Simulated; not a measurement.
# 2H-TaSe2 monolayer: dipole of the cell against applied field, fitted and tested on a withheld row

System: 2H-TaSe2 monolayer, 2 Se and 1 Ta in the cell. Cell as run: a = 3.395, b = 3.395, c = 21.315 Å, angles 90.0, 90.0, 120.0°, 3 atoms. From the study “2H-TaSe2 monolayer in a perpendicular field”.

Method: plane-wave DFT, LDA, built-in PAW; response to a field along the normal, atoms held. There is no gap over 0.03 eV, with or without the field. The main runs have no spin polarisation; a magnetic state could lie lower and would change these results. Spin-orbit coupling is left out, which matters for the bands of elements this heavy.

Computed values, one withheld:

| applied field (V/Å) | dipole of the cell (e·Å) |
| --- | --- |
| -0.3 | -0.0924 |
| -0.1 | ? |
| 0 | 0.0000 |
| 0.1 | 0.0308 |
| 0.5 | 0.1542 |

**Question.** Choose a law, fit it, and give the withheld dipole of the cell (applied field = -0.1 V/Å).

**Law.** In a weak field the induced dipole is proportional to the field, so the points should lie on a straight line whose intercept is the permanent dipole. In symbols, p = c0 + c1 F, with dipole of the cell in e·Å.

**Fit.** Least squares on 4 rows: the means are 0.075 for F and 0.02315 for the value; the sums about the means are Sxx = 0.3275 and Sxy = 0.100955. So c1 = Sxy/Sxx = 0.30826 and c0 = 0.02315 − c1 × 0.075 = 3.0534e-5.

| applied field (V/Å) | computed | fit | computed − fit |
| --- | --- | --- | --- |
| -0.3 | -0.0924 | -0.09245 | 0.00005 |
| 0 | 0.0000 | 0.00003 | -0.00003 |
| 0.1 | 0.0308 | 0.03086 | -0.00006 |
| 0.5 | 0.1542 | 0.15416 | 0.00004 |

The slope, 0.308 e Å²/V, is the response of the cell; times 14.40 eV Å it is a polarisability volume α of 4.44 Å³. Over the cell's area of 9.982 Å², 4πα/A = 5.59 Å, which in a slab model is d (1 − 1/ε).

**Prediction.** At applied field = -0.1 V/Å the law predicts -0.03080 e·Å. The computed value is -0.0308 e·Å, within one unit of its last digit of the prediction. The row lies between fitted rows, so this is an interpolation. The miss is of the size of the rounding of the printed values.

Wall times in the study that this comes from, which may hold more runs than are used here (LDA, TaSe2, 3 atoms, k-mesh 18×18×1, cutoff 420 eV), all on 2 threads of AMD EPYC 7R43 (Zen 3), shared host:

| run | runs | wall time |
| --- | --- | --- |
| SCF, bands and DOS | 2 | 46 to 47 s each |
| SCF and bands | 3 | 24 to 27 s each |

[Hosts, paths, dates, database ids (printed as entryN), source tags and the programs' standing remarks are cut or masked in the printed files.]

[Maps of the electrostatic potential energy from the program leave out the sawtooth potential of an applied field or a dipole correction, so their vacuum need not be flat; planar profiles and work functions include it.]
